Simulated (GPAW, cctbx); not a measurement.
# How far are the atoms of ScPt3C from free atoms?

Aim: compute the bonding part of the density of ScPt3C, find which reflections carry it, and see how it biases an ordinary refinement.

The start was made by putting kin elements into a known structure type; the compound need not exist, or be stable, in this form. All numbers below are calculated.

### 1. Relax the structure

The density hangs on the geometry, so cell and atoms are relaxed first, with the symmetry held. The cutoff is set higher than for the density because stress converges slowly with plane waves.

Settings: GPAW 26.7.0, PBE, 670 eV, 5×5×5 k-points, Fermi–Dirac width 0.1 eV, BFGS to 0.03 eV/Å.

```text
cell
1.0
     4.151000000    0.000000000    0.000000000
     0.000000000    4.151000000    0.000000000
     0.000000000    0.000000000    4.151000000
Pt Sc C
3 1 1
Direct
0.500000000 0.500000000 0.000000000
0.500000000 0.000000000 0.500000000
0.000000000 0.500000000 0.500000000
0.000000000 0.000000000 0.000000000
0.500000000 0.500000000 0.500000000
```

```console
$ OMP_NUM_THREADS=1 mpirun -n 4 gpaw python run.py > gpaw.log
```

```text
BFGS:    0      -33.952044        1.266613
BFGS:    1      -34.014637        1.032198
BFGS:    2      -34.145905        0.077751
BFGS:    3      -34.146786        0.005885
cell  4.2385 4.2385 4.2385  90.00 90.00 90.00
volume 76.142 A^3, largest force 0.000 eV/A, largest stress 0.06 GPa
```

After 3 steps the volume has changed by +6.5 % and the energy by -0.195 eV; the largest stress left is 0.06 GPa. It took 37 s on 4 cores of Arm Neoverse V1 (shared host), peak memory 0.82 GiB.

Relaxed structure: Pm-3m (no. 221), a = 4.2385 Å, b = 4.2385 Å, c = 4.2385 Å, α = 90.00°, β = 90.00°, γ = 90.00°.

```
atom  mult.    x    y    z
 Pt1      3  1/2  1/2    0
 Sc1      1    0    0    0
  C1      1  1/2  1/2  1/2
```

### 2. The all-electron density

X-rays see the whole electron density, so the PAW density is rebuilt with its core regions. Subtracting spherical free atoms from the same code cancels the cores and leaves the deformation density Δρ, the part due to bonding.

Settings: PBE, 550 eV, 6×6×6 k-points, Fermi–Dirac width 0.1 eV; primitive cell of 5 atoms.

```console
$ OMP_NUM_THREADS=1 mpirun -n 4 gpaw python run.py > gpaw.log
```

```text
|iter:   1|       0s |  -36.857735 | +0.47 |       |
|iter:   2|       1s |  -35.986654 | -1.12 | -1.11 |
|iter:   3|       1s |  -34.286649 | -0.75 | -1.19 |
...
|iter:  11|       9s |  -34.107256c| -6.89 | -4.80c|
|iter:  12|       9s |  -34.107255c| -7.35 | -5.58c|
|iter:  13|      10s |  -34.107255c| -7.79c| -6.34c|
```

```text
grid (48, 48, 48)  electrons 261.000  moved by bonding 1.042 e
deformation density beyond 0.5 A of the nuclei: max 0.102, min -0.503 e/A^3
atom        x       y       z   Voronoi charge  moment
Pt1    0.5000  0.5000  0.0000      0.087       0.00
Pt2    0.5000  0.0000  0.5000      0.087       0.00
Pt3    0.0000  0.5000  0.5000      0.087       0.00
Sc4    0.0000  0.0000  0.0000      0.112       0.00
C 5    0.5000  0.5000  0.5000     -0.372       0.00
mean inner potential of superposed free atoms 27.633 V
total magnetic moment 0.000 muB
```

Deformation density in a plane through the shortest contact of the Pt atom at the origin, in 0.01 e/Å³ (clipped at ±99); x from -1.6 to 3.7 Å, y from 2.4 down to -2.4 Å:

```text
 -1   0   2   2   2   2   2   2   0  -2   .   .  -2   0   2   2
-11  -1   1   2   1   1   2   1  -1 -12   .   . -11  -1   1   2
 -4  -1   2   2   2   2   2   2  -1  -3 -34 -33  -3  -1   2   2
 -4   1   2   2   1   1   2   2   1  -4 -11 -11  -4   1   2   2
  6   3   0  -1  -1  -1  -1   0   3   6   9   9   6   3   0  -1
  5   6  -7 -11   .   . -11  -8   6   5   .   .   5   6  -8 -10
  5   9 -16 -49   .   . -48 -17   9   5   .   .   6   8 -18 -46
  5   6  -7 -11   .   . -11  -8   6   5   .   .   5   6  -8 -10
  6   3   0  -1  -1  -1  -1   0   3   6   9   9   6   3   0  -1
 -4   1   2   2   1   1   2   2   1  -4 -11 -11  -4   1   2   2
 -4  -1   2   2   2   2   2   2  -1  -3 -34 -33  -3  -1   2   2
-11  -1   1   2   1   1   2   1  -1 -12   .   . -11  -1   1   2
 -1   0   2   2   2   2   2   2   0  -2   .   .  -2   0   2   2
```

Atoms in or within 0.15 Å of the plane: Pt (0.0, 0.0), Pt (2.1, 2.1), Pt (2.1, -2.1), C (2.1, 0.0) Å. Dots mark points within about 0.45 Å of a nucleus; large values next to them are atomic features.

C gains most (-0.37 e) and Sc loses most (+0.11 e), as electronegativity suggests. Such charges fall far short of formal ones, since overlapping free atoms already put density on their neighbours. Along the shortest contact from the Pt atom at the map's origin, Pt–C at 2.12 Å, Δρ is -0.01 e/Å³ at the midpoint and highest, +0.10, 1.34 Å from Pt (points within 0.5 Å of a nucleus left out): little piles up between the atoms. At the midpoints of other shortest contacts it is +0.02 (Pt–Pt, 3.00 Å) e/Å³. Point values carry grid noise of about 0.01 e/Å³. The run needed 13 iterations, 18 s.

### 3. Structure factors

The Fourier components of Δρ, added to those of the free atoms, give the static X-ray structure factors; the Mott–Bethe relation turns them into the Fourier components V of the potential that fast electrons feel.

```text
static structure factors of the conventional cell: F in electrons, V (Mott-Bethe) in volts
   h  k  l      d  |F| table  |F| free   |F| DFT   change   |V| free  |V| DFT  change %
   0  1  0  4.2385    59.949    59.843    59.906    0.062     3.414    3.346     -2.0
   0  1  1  2.9971    48.812    48.794    48.705   -0.088     1.193    1.241      4.0
   1  1  1  2.4471   209.305   209.154   208.470   -0.685    14.363   14.610      1.7
   0  2  0  2.1193   207.482   207.326   206.936   -0.390    14.511   14.616      0.7
   0  2  1  1.8955    50.731    50.692    50.707    0.014     2.662    2.659     -0.1
   1  2  1  1.7304    44.121    44.047    43.832   -0.215     1.253    1.292      3.1
   0  2  2  1.4985   182.599   182.405   182.357   -0.048    10.624   10.631      0.1
   1  2  2  1.4128    45.860    45.795    45.846    0.051     2.067    2.061     -0.3
   0  3  0  1.4128    45.860    45.795    45.589   -0.207     2.067    2.092      1.2
   0  3  1  1.3403    40.798    40.725    40.845    0.120     1.111    1.098     -1.2
   1  3  1  1.2780   165.769   165.673   165.753    0.079     8.192    8.184     -0.1
   2  2  2  1.2235   166.116   166.079   166.203    0.124     8.554    8.543     -0.1
   0  3  2  1.1755    42.467    42.441    42.357   -0.084     1.710    1.717      0.4
   1  3  2  1.1328    38.123    38.090    38.151    0.061     0.997    0.992     -0.5
```

The largest X-ray change is -0.69 e on 111, 0.3 % of |F|. For electrons V goes as (Z − F)/g², so a change of F counts against Z − F, which is small at low angle and wherever the atoms' terms cancel: |V| of 011 moves by +4.0 % (1.19 to 1.24 V) against -0.2 % in |F|. The tabulated Hartree–Fock atoms differ from the free DFT atoms by up to 0.19 e, so the choice of reference atom matters too.

### 4. The functional ladder

The same geometry is run with other functionals, to see whether the bonding signal is larger than the spread between approximations. Free atoms are LDA for LDA and PBE otherwise; meta-GGAs and hybrids keep PBE cores. Any other changed setting is in the row's label.

| run | ΔF 111 (e) | ΔF 020 (e) | ΔF 121 (e) | q(C) (e) | moved (e) | time |
| --- | --- | --- | --- | --- | --- | --- |
| PBE | -0.685 | -0.390 | -0.215 | -0.372 | 1.042 | 18 s |
| LDA | -0.677 | -0.393 | -0.214 | -0.361 | 1.014 | 17 s |
| SCAN | -0.682 | -0.427 | -0.237 | -0.342 | 1.101 | 38 s |

At the base's settings ΔF(111) spans -0.685 to -0.677 e, a spread of 1 % of the PBE value; over the three listed reflections the spread is at most 11 %, so sign and size hold across the functionals. Times are from shared hosts.

### 5. Refining ordinary atoms against data with bonding

Routine crystallography fits spherical atoms. To see the bias, intensities are simulated from tabulated atoms plus the DFT change ΔF, so that bonding alone can misfit (3430 reflections of the full sphere, merged to the counts below, to 0.45 Å, 1 % proportional noise plus counting noise, assumed isotropic U as listed, Δρ smeared by the mean U) and refined with cctbx over different ranges.

| range | data | R1 | GooF | U Pt1 (true 0.0021) | U Sc1 (true 0.0035) | U C1 (true 0.0048) | largest shift (Å) | Δρ max, min (e/Å³) |
| --- | --- | --- | --- | --- | --- | --- | --- | --- |
| all data | 120 | 0.0018 | 1.03 | 0.0021 | 0.0035 | 0.0052 | 0.0000 | 0.37, -0.47 |
| low resolution, d > 0.84 | 26 | 0.0020 | 1.24 | 0.0019 | 0.0035 | 0.0074 | 0.0000 | 0.14, -0.20 |
| high order, d < 0.75 | 87 | 0.0017 | 0.91 | 0.0021 | 0.0035 | 0.0052 | 0.0000 | 0.22, -0.33 |
| occupancies free, d > 0.7 | 41 | 0.0018 | 1.21 | 0.0021 | 0.0039 | 0.0048 | 0.0000 | 0.22, -0.29 |

With all data GooF is 1.03, so at this noise the bonding hardly shows; the top residual peak lies 0.76 Å from C and 1.36 Å from Pt. No U is off by more than 3 s.u. at low resolution. Symmetry fixes every coordinate, so the shifts are zero by construction. With Pt1 held at 1 and the scale free, the other occupancies refine to Sc1 1.008(0.006) and C1 0.993(0.026), within three s.u. of full.

### 6. Answer

Bonding moves 1.04 e in the primitive cell of ScPt3C and changes the structure factors of the conventional cell in the table above by at most 0.69 e (111, 0.3 %), and among reflections above 2 % of the strongest by up to 0.5 % (121). The shortest bond, Pt–C, has Δρ = -0.01 e/Å³ at its midpoint. At the base's settings ΔF(111) spans -0.685 to -0.677 e, a spread of 1 % of the PBE value; over the three listed reflections the spread is at most 11 %, so sign and size hold across the functionals. With all data GooF is 1.03, so at this noise the bonding hardly shows. Limits: static density, frozen cores, no spin–orbit coupling.

[Outputs are excerpts: Python notices, other lines and further rows are left out; steps that failed or that the build refused (PBEsol, TPSS) are not shown.]

[Logs are printed without paths, hosts, clocks, repeated set-up lines and the standing remarks that a program may print on its own settings, such as how far it seeks lower states.]
